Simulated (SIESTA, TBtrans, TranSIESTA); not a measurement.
# 7 atomic layers of InP(001), P-terminated, between Al(100) leads (partly relaxed at zero bias, lead layers held): electron transport, part 3 of 4

Aim: how much does the transmission of 7 atomic layers of InP(001), P-terminated, between Al(100) leads (partly relaxed at zero bias, lead layers held) hang on the level of theory, and what does each level cost? The current runs along the third cell vector; the first and last atoms are layers of the leads.

SIESTA 5.4.2, TranSIESTA 5.4.2 and TBtrans 5.4.2; PBE, numerical atomic orbitals (DZP), PseudoDojo norm-conserving files converted to PSML; periodic bulk run (the session's first sound run).

So far. Step 3 (One principal layer of the lead): SIESTA lists orbital radii in bohr. The longest on the lead's atoms, 7.97 bohr, is 4.22 Å, so two such orbitals overlap up to 8.43 Å; the nearest atoms of layers two apart are 10.30 Å apart. The projectors of the pseudopotentials let the Hamiltonian reach a little farther than the overlap. Step 4 (Self-consistent junction, 0 V): The open region is not held to a fixed charge; it ends 0.0039 electron under neutrality, which is small.

## 5. T(E) at 0 V

This step: PBE, numerical atomic orbitals (DZP), PseudoDojo norm-conserving files converted to PSML; open system by non-equilibrium Green functions (TBtrans 5.4.2).

With the Hamiltonian fixed, the transmission follows on an energy grid along the real axis; no further self-consistency is needed.

Input file TBT.fdf:

```
TS.Voltage 0 eV
%block TBT.k
  12 0 0 0.0
  0 12 0 0.0
  0 0 1 0.0
%endblock TBT.k
%block TBT.Contour.line
  from -0.62 eV to 0.62 eV
  delta 0.04 eV
  method mid-rule
%endblock TBT.Contour.line
TBT.T.Bulk true
TBT.DOS.Gf true
TBT.T.Eig 0
TBT.Elecs.Eta 0.0001 eV
%include DEV.fdf
```

The run is started by

```console
$ OMP_NUM_THREADS=1 mpirun -n 4 tbtrans TBT.fdf > dzp.tbt0.out
```

The log of the run:

```text
[set-up: chosen lines alone; mixer, timer, moment and ruler lines and repeats of a warning are left out throughout]
                           *  WELCOME TO TBtrans  *
reinit: Reading from file TBT.fdf
reinit: System Label: DEV
tbt: Number of transport k-points = 74
tbt: Electronic temperature (reference)             =  300.0000 K
tbt: No applied bias
tbt:           >> Electrodes <<
tbt: >> Left
tbt:   Chemical shift                               =    0.000000 eV
tbt:   Electronic temperature                       =  300.000000 K
tbt:   Electrode self-energy imaginary Eta          =  0.1000E-03 eV
tbt: >> Right
tbt:   Chemical shift                               =    0.000000 eV
tbt:   Electronic temperature                       =  300.000000 K
tbt:   Electrode self-energy imaginary Eta          =  0.1000E-03 eV
ts:              >> TBtrans contour <<
 Left principal cell is perfect!
 Right principal cell is perfect!
Region (17): [A]-device
  [ 9 -- 25 ]
  [ 1 -- 8 ]
  [ 9 -- 14 ]
  [ 26 -- 33 ]
  [ 18 -- 25 ]
Region (3): [TRI] device region
tbt: [memory] sum of electrode and sparse: 23.772 MB
tbt: Estimated file size of DEV.TBT.nc: 3.920 MB
[...]
Currents (ensure entire Fermi function window):
Left -> Right, V [V] / I [A]:  0.00000     V /  0.00000     A
Left -> Right, V [V] / P [W]:  0.00000     V /  0.00000     W
```

Run time: 84 s. Hardware: 4 MPI ranks of Arm Neoverse V1, shared host; peak memory 0.26 GiB.

Numbers from this step:

- transmission at the Fermi level: 0.09478
- open channels of the lead: 3.173
- conductance: 0.1046 G₀
- conductance per area: 4.97e13 S/m²

One spin. Transmission against energy, zero at the Fermi level:

energy (eV), transmission and a bar from the least value:
```
   -0.600      0.061 #
   -0.560      0.057 #
   -0.520      0.051 
   -0.480      0.052 
   -0.440      0.069 ###
   -0.400      0.056 #
   -0.360      0.058 #
   -0.320      0.069 ###
   -0.280      0.075 ###
   -0.240      0.084 #####
   -0.200      0.080 ####
   -0.160      0.077 ####
   -0.120      0.086 #####
   -0.080      0.115 #########
   -0.040      0.112 #########
    0.000      0.095 ######
    0.040      0.103 #######
    0.080      0.126 ###########
    0.120      0.119 ##########
    0.160      0.131 ###########
    0.200      0.149 ##############
    0.240      0.142 #############
    0.280      0.156 ###############
    0.320      0.176 ##################
    0.360      0.176 ##################
    0.400      0.183 ###################
    0.440      0.218 ########################
    0.480      0.235 ##########################
    0.520      0.244 ###########################
    0.560      0.246 ############################
    0.600      0.262 ##############################
```

At the mean Fermi level; k in fractions of b1, b2. Transmission by k, the first 40 of 74 rows:

| k1 | k2 | weight | t |
| --- | --- | --- | --- |
| -0.4167 | 0 | 0.01389 | 0.009896 |
| -0.3333 | 0 | 0.01389 | 0.1479 |
| -0.25 | 0 | 0.01389 | 0.1713 |
| -0.1667 | 0 | 0.01389 | 0.2559 |
| -0.08333 | 0 | 0.01389 | 0.2602 |
| 0 | 0 | 0.006944 | 0.2903 |
| 0.5 | 0 | 0.006944 | 1.70e-5 |
| -0.4167 | 0.08333 | 0.01389 | 0.02909 |
| -0.3333 | 0.08333 | 0.01389 | 0.08298 |
| -0.25 | 0.08333 | 0.01389 | 0.00967 |
| -0.1667 | 0.08333 | 0.01389 | 0.03737 |
| -0.08333 | 0.08333 | 0.01389 | 0.1423 |
| 0 | 0.08333 | 0.01389 | 0.2652 |
| 0.08333 | 0.08333 | 0.01389 | 0.1423 |
| 0.1667 | 0.08333 | 0.01389 | 0.03737 |
| 0.25 | 0.08333 | 0.01389 | 0.00967 |
| 0.3333 | 0.08333 | 0.01389 | 0.08298 |
| 0.4167 | 0.08333 | 0.01389 | 0.02909 |
| 0.5 | 0.08333 | 0.01389 | 0.04167 |
| -0.4167 | 0.1667 | 0.01389 | 0.07438 |
| -0.3333 | 0.1667 | 0.01389 | 0.08464 |
| -0.25 | 0.1667 | 0.01389 | 0.1612 |
| -0.1667 | 0.1667 | 0.01389 | 0.05728 |
| -0.08333 | 0.1667 | 0.01389 | 0.04109 |
| 0 | 0.1667 | 0.01389 | 0.2674 |
| 0.08333 | 0.1667 | 0.01389 | 0.04109 |
| 0.1667 | 0.1667 | 0.01389 | 0.05728 |
| 0.25 | 0.1667 | 0.01389 | 0.1612 |
| 0.3333 | 0.1667 | 0.01389 | 0.08464 |
| 0.4167 | 0.1667 | 0.01389 | 0.07438 |
| 0.5 | 0.1667 | 0.01389 | 0.07275 |
| -0.4167 | 0.25 | 0.01389 | 0.0981 |
| -0.3333 | 0.25 | 0.01389 | 0.06715 |
| -0.25 | 0.25 | 0.01389 | 0.09664 |
| -0.1667 | 0.25 | 0.01389 | 0.1683 |
| -0.08333 | 0.25 | 0.01389 | 0.009337 |
| 0 | 0.25 | 0.01389 | 0.1838 |
| 0.08333 | 0.25 | 0.01389 | 0.009337 |
| 0.1667 | 0.25 | 0.01389 | 0.1683 |
| 0.25 | 0.25 | 0.01389 | 0.09664 |

Mulliken DOS an atom, one spin over height of the atomic layer and energy from the Fermi level.

Values in states/eV, 22 rows by 12 columns, each cell a mean:
```
0.161 0.220 0.187 0.161 0.080 0.091 0.079 0.161 0.187 0.215 0.184 0.177
0.164 0.228 0.189 0.169 0.087 0.088 0.088 0.170 0.190 0.223 0.188 0.180
0.166 0.231 0.187 0.158 0.085 0.098 0.100 0.197 0.219 0.258 0.217 0.207
0.164 0.236 0.186 0.145 0.073 0.079 0.073 0.145 0.187 0.236 0.188 0.175
0.177 0.237 0.189 0.160 0.091 0.079 0.073 0.139 0.173 0.210 0.183 0.169
0.180 0.229 0.180 0.146 0.078 0.080 0.081 0.150 0.186 0.229 0.210 0.185
0.167 0.222 0.165 0.133 0.074 0.071 0.073 0.130 0.162 0.214 0.183 0.165
0.184 0.227 0.187 0.153 0.088 0.081 0.081 0.144 0.176 0.213 0.195 0.185
0.174 0.214 0.165 0.134 0.075 0.071 0.076 0.146 0.182 0.219 0.201 0.188
0.179 0.206 0.149 0.114 0.061 0.058 0.062 0.114 0.148 0.200 0.198 0.192
0.167 0.189 0.131 0.095 0.050 0.047 0.050 0.095 0.133 0.189 0.195 0.191
0.169 0.209 0.162 0.117 0.065 0.070 0.068 0.119 0.164 0.210 0.198 0.191
0.168 0.221 0.179 0.123 0.055 0.050 0.056 0.124 0.180 0.220 0.194 0.186
0.148 0.187 0.139 0.097 0.049 0.042 0.048 0.097 0.139 0.186 0.173 0.166
0.148 0.181 0.129 0.089 0.048 0.040 0.048 0.088 0.127 0.179 0.172 0.161
0.154 0.191 0.130 0.088 0.049 0.043 0.050 0.090 0.134 0.197 0.187 0.162
0.148 0.184 0.125 0.082 0.046 0.039 0.047 0.082 0.127 0.188 0.175 0.153
0.141 0.170 0.118 0.077 0.043 0.033 0.043 0.077 0.118 0.167 0.162 0.144
0.154 0.183 0.132 0.091 0.048 0.039 0.049 0.092 0.133 0.181 0.179 0.161
0.151 0.177 0.124 0.082 0.045 0.035 0.046 0.089 0.131 0.179 0.179 0.157
0.159 0.189 0.133 0.085 0.047 0.038 0.051 0.115 0.163 0.202 0.202 0.184
0.168 0.199 0.143 0.088 0.042 0.030 0.042 0.087 0.141 0.195 0.188 0.154
```
Columns: height of the atomic layer (Å) from 9.04 to 26.9 (not evenly spaced); rows upwards: energy from the Fermi level (eV) from -0.6 to 0.6.

One spin. The open channels of the lead by energy, zero at the Fermi level:

energy (eV), open channels of the lead and a bar from the least value:
```
   -0.600       3.06 ###
   -0.560       3.01 
   -0.520       3.01 
   -0.480       3.01 
   -0.440       3.01 
   -0.400       3.06 ###
   -0.360       3.12 #####
   -0.320       3.14 ######
   -0.280       3.14 ######
   -0.240       3.20 #########
   -0.200       3.26 ###########
   -0.160       3.26 ###########
   -0.120       3.26 ###########
   -0.080       3.31 ##############
   -0.040       3.31 ##############
    0.000       3.17 ########
    0.040       3.23 ##########
    0.080       3.23 ##########
    0.120       3.17 ########
    0.160       3.13 ######
    0.200       3.13 ######
    0.240       3.13 ######
    0.280       3.19 ########
    0.320       3.35 ################
    0.360       3.35 ################
    0.400       3.35 ################
    0.440       3.30 #############
    0.480       3.33 ###############
    0.520       3.55 #########################
    0.560       3.55 #########################
    0.600       3.66 ##############################
```

One spin; device region. The density of states, device by energy, zero at the Fermi level; read off at these points:

| energy (eV) | density of states, device (states/eV) |
| --- | --- |
| -0.600 | 2.41 |
| -0.560 | 2.32 |
| -0.520 | 2.64 |
| -0.480 | 2.12 |
| -0.440 | 2.45 |
| -0.400 | 2.12 |
| -0.360 | 2.06 |
| -0.320 | 2.11 |
| -0.280 | 2.53 |
| -0.240 | 2.26 |
| -0.200 | 2.26 |
| -0.160 | 2.23 |
| -0.120 | 2.43 |
| -0.080 | 2.83 |
| -0.040 | 2.89 |
| 0.000 | 2.42 |
| 0.040 | 2.49 |
| 0.080 | 2.70 |
| 0.120 | 2.55 |
| 0.160 | 3.11 |
| 0.200 | 2.91 |
| 0.240 | 2.55 |
| 0.280 | 2.96 |
| 0.320 | 2.97 |
| 0.360 | 2.89 |
| 0.400 | 2.75 |
| 0.440 | 3.00 |
| 0.480 | 3.28 |
| 0.520 | 3.05 |
| 0.560 | 2.81 |
| 0.600 | 2.88 |

The conductance is 0.105 G0. That is a thermal mean; T at the Fermi level itself gives 0.0948 G0, and T(E) is not smooth near it. By hand: With G0 = 2e²/h = 77.48 µS, G = 0.105 × 77.48 µS = 8.10 µS, a resistance of 123 kΩ a cell. Per area that is a resistance of 0.0201 Ω µm².

## 6. Self-consistent junction, 0 V, case periodic cell

This step: PBE, numerical atomic orbitals (DZP), PseudoDojo norm-conserving files converted to PSML; periodic run of the junction (SIESTA 5.4.2).

Changed here: periodic cell. A periodic run needs no contour and no self-energies in its cycle; at zero bias it agrees with the open one where the leads screen well.

Input file DEV.fdf:

```
SystemLabel DEV
NumberOfAtoms 33
NumberOfSpecies 3
%block ChemicalSpeciesLabel
  1 13 Al
  2 15 P
  3 49 In
%endblock ChemicalSpeciesLabel
LatticeConstant 1.0 Ang
%block LatticeVectors
  4.040000 0.000000 0.000000
  0.000000 4.040000 0.000000
  0.000000 0.000000 35.953535
%endblock LatticeVectors
AtomicCoordinatesFormat Ang
%block AtomicCoordinatesAndAtomicSpecies
  0.000000 0.000000 1.010000 1
  2.020000 2.020000 1.010000 1
  2.020000 0.000000 3.030000 1
  0.000000 2.020000 3.030000 1
  0.000000 0.000000 5.050000 1
  2.020000 2.020000 5.050000 1
  2.020000 0.000000 7.070000 1
  0.000000 2.020000 7.070000 1
  0.000000 0.000000 9.009035 1
  2.020000 2.020000 9.064208 1
  2.020000 0.000000 10.877647 1
  0.000000 2.020000 10.968724 1
  0.000000 0.000000 12.439149 2
  2.020000 0.000000 13.982058 3
  2.020000 2.020000 15.434867 2
  0.000000 2.020000 16.967207 3
  0.000000 0.000000 18.499740 2
  2.020000 0.000000 19.953473 3
  2.020000 2.020000 21.500078 2
  2.020000 0.000000 23.061845 1
  0.000000 2.020000 22.969621 1
  0.000000 0.000000 24.882700 1
  2.020000 2.020000 24.945042 1
  2.020000 0.000000 26.907493 1
  0.000000 2.020000 26.913389 1
  0.000000 0.000000 28.883535 1
  2.020000 2.020000 28.883535 1
  2.020000 0.000000 30.903535 1
  0.000000 2.020000 30.903535 1
  0.000000 0.000000 32.923535 1
  2.020000 2.020000 32.923535 1
  2.020000 0.000000 34.943535 1
  0.000000 2.020000 34.943535 1
%endblock AtomicCoordinatesAndAtomicSpecies
XC.Functional GGA
XC.Authors PBE
PAO.BasisSize DZP
PAO.EnergyShift 0.01 Ry
PAO.SplitNorm 0.15
Mesh.Cutoff 250 Ry
ElectronicTemperature 300 K
Spin non-polarized
MaxSCFIterations 200
SCF.MustConverge true
SCF.DM.Tolerance 0.0001
SCF.H.Tolerance 0.001 eV
SCF.Mixer.Method Pulay
SCF.Mixer.Weight 0.05
SCF.Mixer.History 10
WriteMullikenPop 1
%block kgrid.MonkhorstPack
  6 0 0 0.0
  0 6 0 0.0
  0 0 2 0.0
%endblock kgrid.MonkhorstPack
%block TS.Elecs
  Left
  Right
%endblock TS.Elecs
%block TS.Elec.Left
  HS ELEC.TSHS
  DM-init bulk
  chemical-potential Left
  semi-inf-direction -A3
  electrode-position 1
  bulk true
  Eta 0.0001 eV
  Out-of-core true
  tbt.Out-of-core false
%endblock TS.Elec.Left
%block TS.Elec.Right
  HS ELEC.TSHS
  DM-init bulk
  chemical-potential Right
  semi-inf-direction +A3
  electrode-position end -1
  bulk true
  Eta 0.0001 eV
  Out-of-core true
  tbt.Out-of-core false
%endblock TS.Elec.Right
%block TS.ChemPots
  Left
  Right
%endblock TS.ChemPots
%block TS.ChemPot.Left
  mu V/2
  contour.eq
    begin
      C-Left
      T-Left
    end
%endblock TS.ChemPot.Left
%block TS.Contour.C-Left
  part circle
  from -40.0 eV + V/2 to -10 kT + V/2
  points 25
  method g-legendre
%endblock TS.Contour.C-Left
%block TS.Contour.T-Left
  part tail
  from prev to inf
  points 10
  method g-fermi
%endblock TS.Contour.T-Left
%block TS.ChemPot.Right
  mu -V/2
  contour.eq
    begin
      C-Right
      T-Right
    end
%endblock TS.ChemPot.Right
%block TS.Contour.C-Right
  part circle
  from -40.0 eV - V/2 to -10 kT - V/2
  points 25
  method g-legendre
%endblock TS.Contour.C-Right
%block TS.Contour.T-Right
  part tail
  from prev to inf
  points 10
  method g-fermi
%endblock TS.Contour.T-Right
TS.Elecs.Neglect.Principal true
TS.Contours.Eq.Pole 2.5 eV
%block TS.Contours.nEq
  neq
%endblock TS.Contours.nEq
%block TS.Contour.nEq.neq
  part line
  from -|V|/2 - 5 kT to |V|/2 + 5 kT
  delta 0.02 eV
  method mid-rule
%endblock TS.Contour.nEq.neq
Diag.ParallelOverK true
SaveElectrostaticPotential true
DM.UseSaveDM true
SolutionMethod diagon
TS.HS.Save true
```

The run is started by

```console
$ OMP_NUM_THREADS=1 mpirun -n 4 siesta DEV.fdf > periodic.scf0.out
```

The log of the run:

```text
[...]
initatomlists: Number of atoms, orbitals, and projectors:     33   444   594
siesta: k-grid: Number of k-points = 46
Attempting to read DM from file... Failed...
InitMesh: MESH = 40 x 40 x 360 = 576000
[...]
iscf     Eharris(eV)        E_KS(eV)     FreeEng(eV)     dDmax    Ef(eV) dHmax(eV)
[...]
scf:   21    -7812.986064    -7812.986058    -7813.006619  0.000283 -4.260328  0.004957
   scf:   22    -7812.986060    -7812.986059    -7813.006621  0.000076 -4.260344  0.004550
   scf:   23    -7812.986061    -7812.986060    -7813.006625  0.000195 -4.260366  0.002716
   scf:   24    -7812.986060    -7812.986060    -7813.006626  0.000075 -4.260342  0.000822
[...]
SCF Convergence by DM+H criterion
max |DM_out - DM_in|         :     0.0000749166
max |H_out - H_in|      (eV) :     0.0008218396
SCF cycle converged after 24 iterations
siesta:         Total =   -7812.986060
siesta:         Fermi =      -4.260342
Job completed
```

Run time: 3.4 min. Hardware: 4 MPI ranks; peak memory 1.7 GiB.

Counted from each run's Fermi level, the end layer's on-site energies lie 0.027 eV from those of the bulk electrode, a small step on average. The largest force on an atom between the electrode layers is 0.59 eV/Å.

## 7. Transmission at zero bias, case periodic cell

This step: PBE, numerical atomic orbitals (DZP), PseudoDojo norm-conserving files converted to PSML; Hamiltonian of the periodic cell between leads' self-energies (TBtrans 5.4.2).

Changes to TBT.fdf since step 5:

```diff
@@ -1,2 +1,3 @@
 TS.Voltage 0 eV
+TBT.HS DEV.TSHS
 %block TBT.k
```

The run is started by

```console
$ OMP_NUM_THREADS=1 mpirun -n 4 tbtrans TBT.fdf > periodic.tbt0.out
```

The log of the run:

```text
[set-up: chosen lines alone; mixer, timer, moment and ruler lines and repeats of a warning are left out throughout]
                           *  WELCOME TO TBtrans  *
reinit: Reading from file TBT.fdf
reinit: System Label: DEV
tbt: Number of transport k-points = 74
tbt: Electronic temperature (reference)             =  300.0000 K
tbt: No applied bias
tbt:           >> Electrodes <<
tbt: >> Left
tbt:   Chemical shift                               =    0.000000 eV
tbt:   Electronic temperature                       =  300.000000 K
[...]
tbt:   Electronic temperature                       =  300.000000 K
tbt:   Electrode self-energy imaginary Eta          =  0.1000E-03 eV
ts:              >> TBtrans contour <<
 Left principal cell is perfect!
 Right principal cell is perfect!
Region (17): [A]-device
  [ 9 -- 25 ]
  [ 1 -- 8 ]
  [ 9 -- 14 ]
  [ 26 -- 33 ]
  [ 18 -- 25 ]
Region (3): [TRI] device region
tbt: [memory] sum of electrode and sparse: 23.772 MB
tbt: Estimated file size of DEV.TBT.nc: 3.920 MB
[...]
Currents (ensure entire Fermi function window):
Left -> Right, V [V] / I [A]:  0.00000     V /  0.00000     A
Left -> Right, V [V] / P [W]:  0.00000     V /  0.00000     W
```

Elapsed: 86 s, on 4 MPI ranks; peak memory 0.26 GiB.

One spin. Table of transmission by energy, zero at the Fermi level:

| energy (eV) | transmission |
| --- | --- |
| -0.600 | 0.0659 |
| -0.560 | 0.0507 |
| -0.480 | 0.0555 |
| -0.440 | 0.0586 |
| -0.360 | 0.0572 |
| -0.320 | 0.0665 |
| -0.240 | 0.0860 |
| -0.200 | 0.0752 |
| -0.160 | 0.0758 |
| -0.080 | 0.105 |
| -0.040 | 0.100 |
| 0.000 | 0.0971 |
| 0.040 | 0.105 |
| 0.080 | 0.122 |
| 0.160 | 0.148 |
| 0.200 | 0.140 |
| 0.240 | 0.142 |
| 0.320 | 0.152 |
| 0.360 | 0.180 |
| 0.440 | 0.216 |
| 0.480 | 0.225 |
| 0.560 | 0.248 |
| 0.600 | 0.261 |

The conductance is 0.102 G0, 2.0 % under that of the case PBE, DZP. Per area that is a resistance of 0.0206 Ω µm².

## 8. Self-consistent junction, 0 V, case basis SZP, periodic cell

This step: PBE, numerical atomic orbitals (SZP), PseudoDojo norm-conserving files converted to PSML; periodic run of the junction (SIESTA 5.4.2).

Changed here: basis SZP, periodic cell. A smaller basis is cheaper as a rule and a larger one more complete; the conductance shows what that is worth. The electrode was run again at this level first.

Changes to DEV.fdf since step 6:

```diff
@@ -52,3 +52,3 @@
 XC.Authors PBE
-PAO.BasisSize DZP
+PAO.BasisSize SZP
 PAO.EnergyShift 0.01 Ry
```

The run is started by

```console
$ OMP_NUM_THREADS=1 mpirun -n 4 siesta DEV.fdf > szp.scf0.out
```

The log of the run:

```text
[...]
initatomlists: Number of atoms, orbitals, and projectors:     33   312   594
siesta: k-grid: Number of k-points = 46
Attempting to read DM from file... Failed...
InitMesh: MESH = 40 x 40 x 360 = 576000
[...]
iscf     Eharris(eV)        E_KS(eV)     FreeEng(eV)     dDmax    Ef(eV) dHmax(eV)
[...]
scf:   21    -7804.249999    -7804.250000    -7804.270290  0.000102 -4.255664  0.002052
   scf:   22    -7804.249998    -7804.249999    -7804.270291  0.000043 -4.255727  0.001370
   scf:   23    -7804.249998    -7804.249999    -7804.270292  0.000054 -4.255771  0.001089
   scf:   24    -7804.249999    -7804.249999    -7804.270292  0.000050 -4.255787  0.000678
[...]
SCF Convergence by DM+H criterion
max |DM_out - DM_in|         :     0.0000497647
max |H_out - H_in|      (eV) :     0.0006781501
SCF cycle converged after 24 iterations
siesta:         Total =   -7804.249999
siesta:         Fermi =      -4.255787
Job completed
```

Elapsed: 1.9 min, on 4 MPI ranks; peak memory 1.4 GiB.

Counted from each run's Fermi level, the end layer's on-site energies lie 0.028 eV from those of the bulk electrode, a small step on average. The largest force on an atom between the electrode layers is 0.64 eV/Å.

## 9. Transmission at zero bias, case basis SZP, periodic cell

This step: PBE, numerical atomic orbitals (SZP), PseudoDojo norm-conserving files converted to PSML; Hamiltonian of the periodic cell between leads' self-energies (TBtrans 5.4.2).

TBT.fdf is that of step 7.

The run is started by

```console
$ OMP_NUM_THREADS=1 mpirun -n 4 tbtrans TBT.fdf > szp.tbt0.out
```

The log of the run:

```text
[set-up: chosen lines alone; mixer, timer, moment and ruler lines and repeats of a warning are left out throughout]
                           *  WELCOME TO TBtrans  *
reinit: Reading from file TBT.fdf
reinit: System Label: DEV
tbt: Number of transport k-points = 74
tbt: Electronic temperature (reference)             =  300.0000 K
tbt: No applied bias
tbt:           >> Electrodes <<
tbt: >> Left
tbt:   Chemical shift                               =    0.000000 eV
tbt:   Electronic temperature                       =  300.000000 K
[...]
tbt:   Electronic temperature                       =  300.000000 K
tbt:   Electrode self-energy imaginary Eta          =  0.1000E-03 eV
ts:              >> TBtrans contour <<
 Left principal cell is perfect!
 Right principal cell is perfect!
Region (17): [A]-device
  [ 9 -- 25 ]
  [ 1 -- 8 ]
  [ 9 -- 14 ]
  [ 26 -- 33 ]
  [ 18 -- 25 ]
Region (3): [TRI] device region
tbt: [memory] sum of electrode and sparse: 14.271 MB
tbt: Estimated file size of DEV.TBT.nc: 2.764 MB
[...]
Currents (ensure entire Fermi function window):
Left -> Right, V [V] / I [A]:  0.00000     V /  0.00000     A
Left -> Right, V [V] / P [W]:  0.00000     V /  0.00000     W
```

Elapsed: 32 s, on 4 MPI ranks; peak memory 0.25 GiB.

One spin. The transmission by energy, zero at the Fermi level:

energy (eV), transmission and a bar from the least value:
```
   -0.600      0.052 #
   -0.560      0.060 ###
   -0.520      0.044 
   -0.480      0.045 
   -0.440      0.054 ##
   -0.400      0.049 #
   -0.360      0.046 
   -0.320      0.052 #
   -0.280      0.062 ###
   -0.240      0.068 ####
   -0.200      0.072 #####
   -0.160      0.066 ####
   -0.120      0.071 ####
   -0.080      0.106 ##########
   -0.040      0.102 ##########
    0.000      0.089 #######
    0.040      0.094 ########
    0.080      0.119 #############
    0.120      0.104 ##########
    0.160      0.125 #############
    0.200      0.140 ################
    0.240      0.135 ###############
    0.280      0.138 ################
    0.320      0.146 #################
    0.360      0.147 #################
    0.400      0.162 ####################
    0.440      0.198 ##########################
    0.480      0.203 ###########################
    0.520      0.206 ###########################
    0.560      0.214 ############################
    0.600      0.224 ##############################
```

The conductance is 0.0962 G0, 8.1 % under that of the case PBE, DZP. Per area that is a resistance of 0.0219 Ω µm².

(Part 3 of 4 ends here.)

[Logs are printed without paths, hosts, clocks, repeated set-up lines and the standing remarks that a program may print on its own settings, such as how far it seeks lower states.]

[Hosts, paths, dates, database ids (printed as entryN), source tags and the programs' standing remarks are cut or masked in the printed files.]

[The hand estimate by Mott's formula is printed only where it lies within 25 % of the full integral.]
